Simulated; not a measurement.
**Stack of 1T-CdCl2 under 1T-PtTe2, shifted by two thirds of the diagonal in a perpendicular field**

The cell holds 6 atoms: 2 Cl, 1 Cd, 2 Te and 1 Pt. Cell: a = 3.935 Å, b = 3.935 Å, c = 27.467 Å, α = 90.0°, β = 90.0°, γ = 120.0°. Regions: layer 1: 1T-CdCl2, 3 atoms (2 Cl and 1 Cd); layer 2: 1T-PtTe2, 3 atoms (2 Te and 1 Pt). Vacuum lies along c.

```
method                                     : plane-wave DFT, PBE-D3(BJ), built-in PAW (and 1 further level or step)
program                                    : unnamed code
settings of one run                        : cutoff 420 eV, 12×12×1 k-mesh, smearing width 0.02585 eV, 2 layers, PAW set soft 2
cost                                       : 4 runs, 7.2 min in all on 2 threads of Arm Neoverse V2, shared host (the runs of this entry)
notes                                      : The program’s warnings: xc potential rough in thin density. Semilocal functionals give gaps that are too small, and excitons are not included. Spin-orbit coupling is left out, which matters for the bands of elements this heavy.
gap without field                          : 0.506 eV
ionisation energy, upper face              : 4.58 eV
electron affinity, upper face              : 4.07 eV
step between the vacuum levels             : -0.0407 eV
equivalent conductor thickness, atoms held : 9.93 Å
```

The induced dipole equals that of a perfect conductor 9.93 Å thick, while the outer atoms lie 9.47 Å apart; an out-of-plane ε follows only once a thickness t is chosen, by 1 − 1/ε = 9.93 Å / t. The two faces differ: the vacuum level above lies 0.04 eV lower than the one below.

[Logs are printed without paths, hosts, clocks, repeated set-up lines and the standing remarks that a program may print on its own settings, such as how far it seeks lower states.]

[Hosts, paths, dates, database ids (printed as entryN), source tags and the programs' standing remarks are cut or masked in the printed files.]

[Maps of the electrostatic potential energy from the program leave out the sawtooth potential of an applied field or a dipole correction, so their vacuum need not be flat; planar profiles and work functions include it.]
